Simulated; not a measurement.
# Cl on Al(111): change of the work function, part 2 of 3

How does Cl on the fcc site change the work function of Al(111) as the layer fills?

Plane-wave DFT, PBE, built-in PAW.

So far, work function, upper face (eV): step 2 (the clean slab) 4.02.

## 3. The covered slab, k-mesh 6×6×1, coverage 0.25 ML

System of this step: Cl/Al(111). The cell holds 17 atoms: 16 Al and 1 Cl. Cell: a = 5.728 Å, b = 5.728 Å, c = 26.552 Å, α = 90.0°, β = 90.0°, γ = 60.0°. Vacuum lies along c.

The clean slab as it ended is repeated in the plane and the adsorbate is set on one face; the cell's size fixes the coverage, and the k-mesh shrinks with it to keep the sampling density about even. Adsorbate and upper layers relax, since the dipole depends on the height.

input.yaml reads:

```yaml
crystal:
  lattice:
    - [5.7275649276, 0.0, 0.0]
    - [2.8637824638, 4.9602167292, 0.0]
    - [0.0, 0.0, 26.551877181]
  atoms:
    - { symbol: Al, position: [0.0, 0.0, 0.3389590852] }
    - { symbol: Al, position: [0.1666666667, 0.1666666667, 0.4270232388] }
    - { symbol: Al, position: [0.3333333333, 0.3333333333, 0.513107213] }
    - { symbol: Al, position: [0.0, 0.0, 0.6009937496] }
    - { symbol: Al, position: [0.0, 0.5, 0.3389590852] }
    - { symbol: Al, position: [0.1666666667, 0.6666666667, 0.4270232388] }
    - { symbol: Al, position: [0.3333333333, 0.8333333333, 0.513107213] }
    - { symbol: Al, position: [0.0, 0.5, 0.6009937496] }
    - { symbol: Al, position: [0.5, 0.0, 0.3389590852] }
    - { symbol: Al, position: [0.6666666667, 0.1666666667, 0.4270232388] }
    - { symbol: Al, position: [0.8333333333, 0.3333333333, 0.513107213] }
    - { symbol: Al, position: [0.5, 0.0, 0.6009937496] }
    - { symbol: Al, position: [0.5, 0.5, 0.3389590852] }
    - { symbol: Al, position: [0.6666666667, 0.6666666667, 0.4270232388] }
    - { symbol: Al, position: [0.8333333333, 0.8333333333, 0.513107213] }
    - { symbol: Al, position: [0.5, 0.5, 0.6009937496] }
    - { symbol: Cl, position: [0.1666666667, 0.1666666667, 0.6610409148] }
kpoints:
  mp_grid: { grid: [6, 6, 1] }
hamiltonian:
  xc: pbe
scf:
  occupations: { method: fermi_dirac, width: 0.1 }
  convergence: { dr2_threshold: 1.0e-08 }
efield:
  axis: 3
  dipole_correction: true
  ramp_position: 0.97
  ramp_width: 0.06
relax:
  f_tol: 0.02
  max_steps: 60
  constraints: [{ sites: [0, 1, 4, 5, 8, 9, 12, 13] }]
output:
  dos: { projected: true, e_range: [-8, 4] }
  write_potential: true
  write_density: true
  volumetric_format: npy
  elf: true
```

The run is started by

```bash
$ dft run input.yaml --threads 2 --pin off --max-ram 3072MiB --backend cpu --events-out ev --progress --plain --runs-dir out
```

Numbers of over 12 decimals in the logs are rounded to 6 here.

The program printed:

```text
[...]
Crystal: 17 atoms, lattice volume = 754.338 Å³
Basis set: ecut = 420 eV, 14813 PW (Γ), exchange–correlation on 80×80×360 points (8 copies of the dense FFT grid, shifted against one another)
Bands: 45, of which v1, the nominal top of the filled ones, is band 28 counted from 1 (27 counted from 0)
Symmetry: 6 space group operations
[...]
k-points: 7 of 36 (time reversal used)
[...]
SCF iter   1: F=—  HF=-9677.757747 eV  |F-HF|=—  |Δ(HF+E_count)|=         —  Δρ=1.84e-3  dr2=4.29e-1  ethr=1.77e-3  p=0.014 e·Å  D=3.36e-3 V/Å  ΔV_dip=-0.09 eV  dr2_dipole=4.87e-2  V_vac-E_F(+/−)=3.89/3.97 eV  ⟨swp⟩=16.9  Hψ=2404  notcnv=0  defer=2
[...]
SCF iter   9: F=-9677.724239 eV  HF=-9677.724239 eV  |F-HF|=1.35e-9  |Δ(HF+E_count)|=   2.12e-8  Δρ=1.47e-7  dr2=7.33e-10  ethr=1.82e-11  p=0.097 e·Å  D=2.32e-2 V/Å  ΔV_dip=-0.62 eV  dr2_dipole=2.00e-10  V_vac-E_F(+/−)=3.42/4.03 eV  ⟨swp⟩=18.9  Hψ=2345  notcnv=0
SCF 1 converged in 9 iterations: F = -9677.724239 eV  dr2 = 7.33e-10
[...]
relax step   1: F+E_penalty+E_count = -9677.72423923 eV  Δ(F+E_penalty+E_count) = +0.000e0 eV  max|allowed force component| = 3.143e0 eV/Å  Δτ_max = 0.0000 Å  (9 SCF iters, accepted)
[...]
SCF iter   1: F=—  HF=-9678.205308 eV  |F-HF|=—  |Δ(HF+E_count)|=         —  Δρ=2.29e-3  dr2=2.34e-1  ethr=2.98e-4  p=0.097 e·Å  D=2.32e-2 V/Å  ΔV_dip=-0.62 eV  dr2_dipole=8.53e-2  V_vac-E_F(+/−)=3.44/4.06 eV  ⟨swp⟩=1.1  Hψ=1271  notcnv=0  defer=9
[...]
eigensolver tolerance schedule calibrated: the retry pair's looser diagonalisation under-reported the residual by θ = 0.30 (0.29/decade); ethr = c·dr2/N_el runs at the constant in force after the calibration composes with the one it found (an armed cap, an earlier calibration), c = 1.2e-2
[...]
SCF iter   2: F=—  HF=-9678.183498 eV  |F-HF|=—  |Δ(HF+E_count)|=   2.18e-2  Δρ=1.79e-3  dr2=4.19e-2  ethr=4.91e-5  p=0.052 e·Å  D=1.26e-2 V/Å  ΔV_dip=-0.33 eV  dr2_dipole=6.22e-5  V_vac-E_F(+/−)=3.70/4.03 eV  ⟨swp⟩=3.6  Hψ=867  notcnv=0  defer=9
[...]
SCF iter   8: F=-9678.172280 eV  HF=-9678.172280 eV  |F-HF|=7.71e-9  |Δ(HF+E_count)|=   3.64e-8  Δρ=3.24e-7  dr2=1.93e-9  ethr=2.10e-12  p=0.053 e·Å  D=1.28e-2 V/Å  ΔV_dip=-0.34 eV  dr2_dipole=2.35e-11  V_vac-E_F(+/−)=3.68/4.02 eV  ⟨swp⟩=17.9  Hψ=2197  notcnv=0
SCF 2 converged in 8 iterations: F = -9678.172280 eV  dr2 = 1.93e-9
[...]
relax step   2: F+E_penalty+E_count = -9678.17227957 eV  Δ(F+E_penalty+E_count) = -4.480e-1 eV  max|allowed force component| = 1.613e0 eV/Å  Δτ_max = 0.0958 Å  (8 SCF iters, accepted)
[...]
SCF iter   8: F=-9678.376256 eV  HF=-9678.376256 eV  |F-HF|=2.13e-8  |Δ(HF+E_count)|=   3.07e-7  Δρ=6.46e-7  dr2=6.90e-9  ethr=1.65e-12  p=-0.030 e·Å  D=-7.13e-3 V/Å  ΔV_dip=0.19 eV  dr2_dipole=7.45e-11  V_vac-E_F(+/−)=4.18/3.99 eV  ⟨swp⟩=18.7  Hψ=2654  notcnv=0
SCF 3 converged in 8 iterations: F = -9678.376256 eV  dr2 = 6.90e-9
[...]
relax step   3: F+E_penalty+E_count = -9678.37625584 eV  Δ(F+E_penalty+E_count) = -2.040e-1 eV  max|allowed force component| = 5.628e-1 eV/Å  Δτ_max = 0.2000 Å  (8 SCF iters, accepted)
[...]
relax step   4: F+E_penalty+E_count = -9678.40809881 eV  Δ(F+E_penalty+E_count) = -3.184e-2 eV  max|allowed force component| = 1.837e-1 eV/Å  Δτ_max = 0.2000 Å  (8 SCF iters, accepted)
[...]
relax step   5: F+E_penalty+E_count = -9678.41268996 eV  Δ(F+E_penalty+E_count) = -4.591e-3 eV  max|allowed force component| = 4.261e-2 eV/Å  Δτ_max = 0.0612 Å  (8 SCF iters, accepted)
[...]
relax step   6: F+E_penalty+E_count = -9678.41267328 eV  Δ(F+E_penalty+E_count) = +1.668e-5 eV  max|allowed force component| = 2.500e-2 eV/Å  Δτ_max = 0.0244 Å  (7 SCF iters, rejected (line search))
SCF iter   1: F=—  HF=-9678.413442 eV  |F-HF|=—  |Δ(HF+E_count)|=         —  Δρ=2.56e-4  dr2=3.86e-3  ethr=1.14e-4  p=-0.091 e·Å  D=-2.18e-2 V/Å  ΔV_dip=0.58 eV  dr2_dipole=3.83e-4  V_vac-E_F(+/−)=4.57/3.99 eV  ⟨swp⟩=2.0  Hψ=675  notcnv=0  defer=10
[...]
SCF iter   6: F=-9678.413095 eV  HF=-9678.413095 eV  |F-HF|=2.25e-8  |Δ(HF+E_count)|=   8.93e-8  Δρ=6.89e-7  dr2=4.75e-9  ethr=1.82e-11  p=-0.091 e·Å  D=-2.18e-2 V/Å  ΔV_dip=0.58 eV  dr2_dipole=3.81e-11  V_vac-E_F(+/−)=4.56/3.98 eV  ⟨swp⟩=13.1  Hψ=2302  notcnv=0
SCF 7 converged in 6 iterations: F = -9678.413095 eV  dr2 = 4.75e-9
relax step   7: F+E_penalty+E_count = -9678.41309491 eV  Δ(F+E_penalty+E_count) = -4.050e-4 eV  max|allowed force component| = 5.458e-3 eV/Å  Δτ_max = 0.0118 Å  (6 SCF iters, accepted)
NSCF: frozen V_eff on 7 k-points
[...]
WARN: The output density's exchange-correlation potential varies sharply where the density is thin. Do not read a vacuum level from v_tot or v_xc, or from such a field of the output density. On a cell that repeats whose density bears no net charge and no dipole along the vacuum's axis use v_es (v_loc + v_h of the components); under efield.dipole_correction with no amplitude use v_es + v_field, which holds any externa [...]
SCF converged after 6 iterations
Free energy (F): -9678.413095 eV
[...]
Internal energy: -9678.177769 eV  (E = F + TS)
E sigma→0 (E₀):  -9678.295432 eV
Entropy (-TS):   -0.235326 eV (-13.843 meV/atom)
Fermi energy:    0.347085 eV
Dipole field:    D = -0.021800 V/Å  (p = -0.090880 e·Å, saw-weighted, corrected)
Work function:   Φ+ = 4.5612 eV   Φ− = 3.9823 eV
[...]
--- Forces (eV/Å), atoms counted from 1 ---
  atom   1  Al    -0.06315203    -0.03646084     0.02647765
  atom   2  Al     0.00000000    -0.00000000     0.02712445
  atom   3  Al     0.00004074     0.00002352    -0.00037014
  atom   4  Al     0.00044587     0.00025742    -0.00071321
  atom   5  Al    -0.00000000     0.07292168     0.02647765
  atom   6  Al     0.08756798    -0.05055740    -0.04056552
  atom   7  Al    -0.00000000    -0.00004704    -0.00037014
  atom   8  Al    -0.00000000    -0.00051485    -0.00071321
  atom   9  Al     0.06315203    -0.03646084     0.02647765
  atom  10  Al     0.00000000     0.10111479    -0.04056552
  atom  11  Al    -0.00004074     0.00002352    -0.00037014
  atom  12  Al    -0.00044587     0.00025742    -0.00071321
  atom  13  Al    -0.00000000    -0.00000000     0.01082618
  atom  14  Al    -0.08756798    -0.05055740    -0.04056552
  atom  15  Al     0.00000000    -0.00000000     0.00090532
  atom  16  Al     0.00000000    -0.00000000     0.00120065
  atom  17  Cl     0.00000000     0.00000000     0.00545843
  max |Σ_I F_I| component: 1.38e-6 eV/Å
--- Band table (eV; the first three rows and the last of 7) ---
  k-point 0: bands = [... 24 lower, -1.5076, -1.5076, -1.1897, 0.0173, 0.2741, 0.3440, 0.3440, 0.6611, ... 13 higher]
  k-point 1: bands = [... 24 lower, -0.9627, -0.8589, -0.6129, -0.2012, -0.0998, 0.1636, 0.4476, 1.1732, ... 13 higher]
  k-point 2: bands = [... 24 lower, -0.5120, -0.2424, 0.1445, 0.5612, 0.6115, 0.8418, 0.9986, 1.4518, ... 13 higher]
  k-point 6: bands = [... 24 lower, -0.6654, -0.2820, 0.1937, 0.7250, 1.7158, 1.7593, 2.0893, 2.2968, ... 13 higher]
--- Relaxed structure (7 steps of the walk, 6 accepted, 0 SCFs on fresh bases) ---
  F+E_penalty+E_count = -9678.41309491 eV   max|allowed force component| = 5.458e-3 eV/Å
  atoms:
    - { symbol: Al, position: [-1.7959490104491815e-17, -1.7959490104491818e-17, 0.3389590852] }
    - { symbol: Al, position: [0.166667, 0.166667, 0.4270232388] }
    - { symbol: Al, position: [0.331481, 0.331481, 0.513805] }
    - { symbol: Al, position: [-0.00424039, -0.00424039, 0.601663] }
    - { symbol: Al, position: [0.0, 0.500000, 0.3389590852] }
    - { symbol: Al, position: [0.166667, 0.666667, 0.4270232388] }
    - { symbol: Al, position: [0.331481, 0.837039, 0.513805] }
    - { symbol: Al, position: [-0.00424039, 0.508481, 0.601663] }
    - { symbol: Al, position: [0.500000, -1.7959490104491818e-17, 0.3389590852] }
    - { symbol: Al, position: [0.666667, 0.166667, 0.4270232388] }
    - { symbol: Al, position: [0.837039, 0.331481, 0.513805] }
    - { symbol: Al, position: [0.508481, -0.00424039, 0.601663] }
    - { symbol: Al, position: [0.500000, 0.500000, 0.3389590852] }
    - { symbol: Al, position: [0.666667, 0.666667, 0.4270232388] }
    - { symbol: Al, position: [0.833333, 0.833333, 0.511379] }
    - { symbol: Al, position: [0.500000, 0.500000, 0.598454] }
    - { symbol: Cl, position: [0.166667, 0.166667, 0.677723] }
```

Wall time 2.1 min (2 threads of Arm Neoverse N1, shared host); peak memory 0.88 GiB.

This run has no spin polarisation although its electron count is odd.

Relaxation path:

```tsv
step	energy less that of the first step (eV)	largest force component (eV/Å)
1	0.0000	3.1433
2	-0.4480	1.6131
3	-0.6520	0.5628
4	-0.6839	0.1837
5	-0.6885	0.0426
6	-0.6884	0.0250
7	-0.6889	0.0055
```

Relaxation step 6 was tried and not accepted.

The run keeps the 6 symmetry operations that it works with, so distortions that break them were not tested.

The atoms that moved most (Å):

```tsv
atom	dx	dy	dz	length
Cl17	0.000	0.000	0.443	0.443
Al16	0.000	0.000	-0.067	0.067
Al15	0.000	0.000	-0.046	0.046
Al4	-0.036	-0.021	0.018	0.046
Al12	0.036	-0.021	0.018	0.046
Al8	0.000	0.042	0.018	0.046
Al3	-0.016	-0.009	0.019	0.026
Al7	0.000	0.018	0.019	0.026
```

Final coordinates:

```
Al Cl
1.0
     5.72756    0.00000    0.00000
     2.86378    4.96022    0.00000
     0.00000    0.00000   26.55188
Al Cl
16 1
Cartesian
  0.0000 0.0000 9.0000
  1.4319 0.8267 11.3383
  2.8479 1.6442 13.6425
  -0.0364 -0.0210 15.9753
  1.4319 2.4801 9.0000
  2.8638 3.3068 11.3383
  4.2957 4.1519 13.6425
  1.4319 2.5222 15.9753
  2.8638 0.0000 9.0000
  4.2957 0.8267 11.3383
  5.7435 1.6442 13.6425
  2.9002 -0.0210 15.9753
  4.2957 2.4801 9.0000
  5.7276 3.3068 11.3383
  7.1595 4.1335 13.5781
  4.2957 2.4801 15.8901
  1.4319 0.8267 17.9948
```

This step gave:

| Quantity | Value |
| --- | --- |
| energy at zero smearing | -9678.2954 eV |
| work function, upper face | 4.561 eV |
| work function, lower face | 3.982 eV |
| dipole along the normal | -0.09088 e·Å |
| step between the vacuum levels | 0.5788 eV |

Running mean over 2.338 Å of the planar mean; the ramp of the sawtooth is left out. Table of electron's electrostatic potential energy less the Fermi level by z:

z (Å), electron's electrostatic potential energy less the Fermi level (eV) and a bar from the least value:
```
      3.5       3.98 ############################
      4.0       3.98 ############################
      4.5       3.98 ############################
      5.0       3.97 ############################
      5.5       3.96 ############################
      6.0       3.89 ############################
      6.5       3.66 ###########################
      7.0       2.89 #########################
      7.5       0.98 ###################
      8.0      -1.37 ###########
      8.5      -3.47 ####
      9.0      -4.40 #
      9.5      -4.55 #
     10.0      -4.57 #
     10.5      -4.59 #
     11.0      -4.60 #
     11.5      -4.64 
     12.0      -4.77 
     12.5      -4.80 
     13.0      -4.76 
     13.5      -4.65 
     14.0      -4.64 
     14.5      -4.66 
     15.0      -4.66 
     15.5      -4.69 
     16.0      -4.60 #
     16.5      -3.99 ###
     17.0      -2.61 #######
     17.5      -0.75 #############
     18.0       1.10 ###################
     18.5       2.06 ######################
     19.0       2.98 #########################
     19.5       3.93 ############################
     20.0       4.43 ##############################
     20.5       4.54 ##############################
     21.0       4.56 ##############################
     21.5       4.56 ##############################
     22.0       4.56 ##############################
     22.5       4.56 ##############################
     23.0       4.56 ##############################
```

The density of states has structure finer than the step of the table below, so its rows give means over 0.25 eV, whole bins alone (the curve runs from -8 to 1.98 eV). Peaks (eV: height): -4.690: 11.5, -2.890: 13.7, -2.500: 11.7, -0.420: 11.7, 0.240: 12.8, 0.810: 12.4, 1.110: 16.6.

Density of states against energy, zero at the Fermi level; means over each step:

energy (eV), density of states (states/eV a cell) and a bar from the least value:
```
    -7.75        5.2 ##########
    -7.50        4.2 ######
    -7.25        3.3 #
    -7.00        3.0 
    -6.75        4.1 #####
    -6.50        5.0 #########
    -6.25        6.4 ###############
    -6.00        3.9 ####
    -5.75        4.4 ######
    -5.50        6.7 #################
    -5.25        7.0 ##################
    -5.00        6.4 ################
    -4.75        7.6 #####################
    -4.50        8.4 #########################
    -4.25        4.8 ########
    -4.00        5.5 ###########
    -3.75        7.8 ######################
    -3.50        4.2 #####
    -3.25        7.8 ######################
    -3.00        7.3 ###################
    -2.75        4.5 #######
    -2.50        7.6 #####################
    -2.25        7.2 ###################
    -2.00        6.4 ###############
    -1.75        5.5 ###########
    -1.50        5.2 ##########
    -1.25        7.2 ###################
    -1.00        7.4 ####################
    -0.75        4.3 ######
    -0.50        8.3 ########################
    -0.25        6.9 ##################
     0.00        7.2 ###################
     0.25        8.2 ########################
     0.50        6.0 ##############
     0.75        7.7 #####################
     1.00        9.6 ##############################
     1.25        7.2 ###################
     1.50        6.5 ################
     1.75        7.8 ######################
```

Projected DOS per atom over height of the atomic layer and energy from the Fermi level. Layers: Al4 Al4 Al4 Al4 Cl from below.

Values in states/eV, 22 rows by 5 columns, each cell a mean:
```
0.44 0.40 0.39 0.45 0.15
0.46 0.38 0.39 0.41 0.15
0.51 0.46 0.43 0.49 0.17
0.48 0.37 0.35 0.45 0.15
0.45 0.34 0.34 0.43 0.17
0.51 0.40 0.38 0.40 0.15
0.40 0.41 0.39 0.36 0.19
0.40 0.32 0.33 0.33 0.22
0.43 0.30 0.30 0.36 0.24
0.44 0.40 0.41 0.43 0.33
0.33 0.42 0.41 0.32 0.33
0.41 0.31 0.34 0.33 0.69
0.40 0.35 0.34 0.31 0.83
0.26 0.25 0.21 0.19 1.43
0.36 0.37 0.41 0.31 2.60
0.29 0.28 0.29 0.39 1.87
0.30 0.25 0.25 0.35 1.32
0.23 0.23 0.25 0.24 0.61
0.29 0.34 0.35 0.35 0.45
0.19 0.20 0.20 0.21 0.24
0.18 0.24 0.24 0.20 0.14
0.24 0.29 0.28 0.26 0.13
```
Columns: height of the atomic layer (Å) from 9 to 18.0 (not evenly spaced); rows upwards: energy from the Fermi level (eV) from -7.96 to 1.95.

ELF in the ca plane at fractional y = 0.167, with atoms of Al and Cl within 0.2 Å of it. It is the smooth field of the valence electrons, not physical close to the nuclei.

Ten even steps from '0' (0.00) to '9' (0.88), each cell a mean:
```
65555666555555666776533577763200000000000000
65555666555555666677652123321000000000000000
76566655666666655578874100000000000000000000
76566211476666533468875200000000000000000000
65565021277665422357876310000000000000000000
66566110376665432357875310000000000000000000
76566433566666544568874100000000000000000000
76556666655666665677763111110000000000000000
65555666555555666776542345542100000000000000
76556666655666666776534789875210000000000000
76566433566676544565437999997410000000000000
66565110366666433454338977998520000000000000
65565021267665422344248855998520000000000000
76566211466676533455337988997520000000000000
76556655666676655676435899986310000000000000
```
Columns run along c (16.0 Å, from fractional 0.34 to 0.94 of the cell), rows up along a (5.7 Å). Atoms in or near the plane, at fractional coordinates: Al at (0.43, 0.17), Al at (0.43, 0.67), Cl at (0.68, 0.17).

Electrostatic potential energy in the ca plane at fractional y = 0.167, with atoms of Al and Cl within 0.2 Å of it. With pseudopotentials it is smooth inside the atoms' cores, unlike the true potential.

Values in eV, 8 rows by 16 columns, each cell a mean:
```
 -9   0  -2   0 -11  -5  -6  -9   1   3   5   5   5   5   5   5
 -3  -4 -13  -3  -4  -1  -2  -3   3   4   5   5   5   5   5   5
  1  -9  -9  -8   1   2   1   1   3   4   5   5   5   5   5   5
 -3  -4 -13  -3  -4  -1  -2  -3   3   4   5   5   5   5   5   5
 -9   0  -2   0 -11  -5  -6  -9   1   3   5   5   5   5   5   5
 -3  -4 -13  -3  -5  -1  -1  -3  -7  -9   4   5   5   5   5   5
  1  -9  -9  -8   1   2   2   0 -14 -18   2   5   5   5   5   5
 -3  -5 -14  -4  -4  -1  -1  -3  -8 -11   4   5   5   5   5   5
```
Columns run along c (16.0 Å, from fractional 0.34 to 0.94 of the cell; values clipped at the 3rd and 97th percentile), rows up along a (5.7 Å). Atoms in or near the plane, at fractional coordinates: Al at (0.43, 0.17), Al at (0.43, 0.67), Cl at (0.68, 0.17).

Valence density in the ca plane at fractional y = 0.167, with atoms of Al and Cl within 0.2 Å of it. It is the smooth field of the valence electrons, not physical close to the nuclei.

Values in e/Å³, 8 rows by 16 columns, each cell a mean:
```
0.2 0.2 0.2 0.2 0.2 0.2 0.2 0.2 0.1 0.1 0.0 0.0 0.0 0.0 0.0 0.0
0.2 0.2 0.2 0.2 0.2 0.2 0.2 0.2 0.1 0.0 0.0 0.0 0.0 0.0 0.0 0.0
0.2 0.2 0.1 0.2 0.2 0.1 0.2 0.2 0.0 0.0 0.0 0.0 0.0 0.0 0.0 0.0
0.2 0.2 0.2 0.2 0.2 0.2 0.2 0.2 0.1 0.0 0.0 0.0 0.0 0.0 0.0 0.0
0.2 0.2 0.2 0.2 0.2 0.2 0.2 0.2 0.1 0.1 0.0 0.0 0.0 0.0 0.0 0.0
0.2 0.2 0.2 0.2 0.2 0.2 0.2 0.2 0.7 0.9 0.1 0.0 0.0 0.0 0.0 0.0
0.2 0.2 0.1 0.2 0.2 0.1 0.1 0.2 1.2 1.1 0.2 0.0 0.0 0.0 0.0 0.0
0.2 0.2 0.2 0.2 0.2 0.2 0.2 0.2 0.8 1.0 0.1 0.0 0.0 0.0 0.0 0.0
```
Columns run along c (16.0 Å, from fractional 0.34 to 0.94 of the cell), rows up along a (5.7 Å). Atoms in or near the plane, at fractional coordinates: Al at (0.43, 0.17), Al at (0.43, 0.67), Cl at (0.68, 0.17).

The relaxation took 7 steps and lowered the energy by 0.69 eV; the largest force on the free atoms ends at 0.0055 eV/Å.

By hand: a sheet of dipoles makes a step −p/(ε₀A) in the electron's potential. With e/ε₀ = 180.95 V·Å, p = -0.09088 e·Å and A = 28.41 Å², that is −180.95 × (-0.09088) / 28.41 = +0.579 eV, and the two vacuum levels of the run differ by +0.579 eV.

The covered face has 4.56 eV, +0.54 eV against the clean one; the bare back face has moved by -0.04 eV, a measure of how thin the slab is.

[end of part 2 of 3]

[Logs are printed without paths, hosts, clocks, repeated set-up lines and the standing remarks that a program may print on its own settings, such as how far it seeks lower states.]

[Hosts, paths, dates, database ids (printed as entryN), source tags and the programs' standing remarks are cut or masked in the printed files.]

[Maps of the electrostatic potential energy from the program leave out the sawtooth potential of an applied field or a dipole correction, so their vacuum need not be flat; planar profiles and work functions include it.]

[The density of states shown here was stored with 400 of the rows of the run's finer table, so its peaks can read low, often by over a quarter, or be missed, and its means over a window can be off by a tenth or more.]
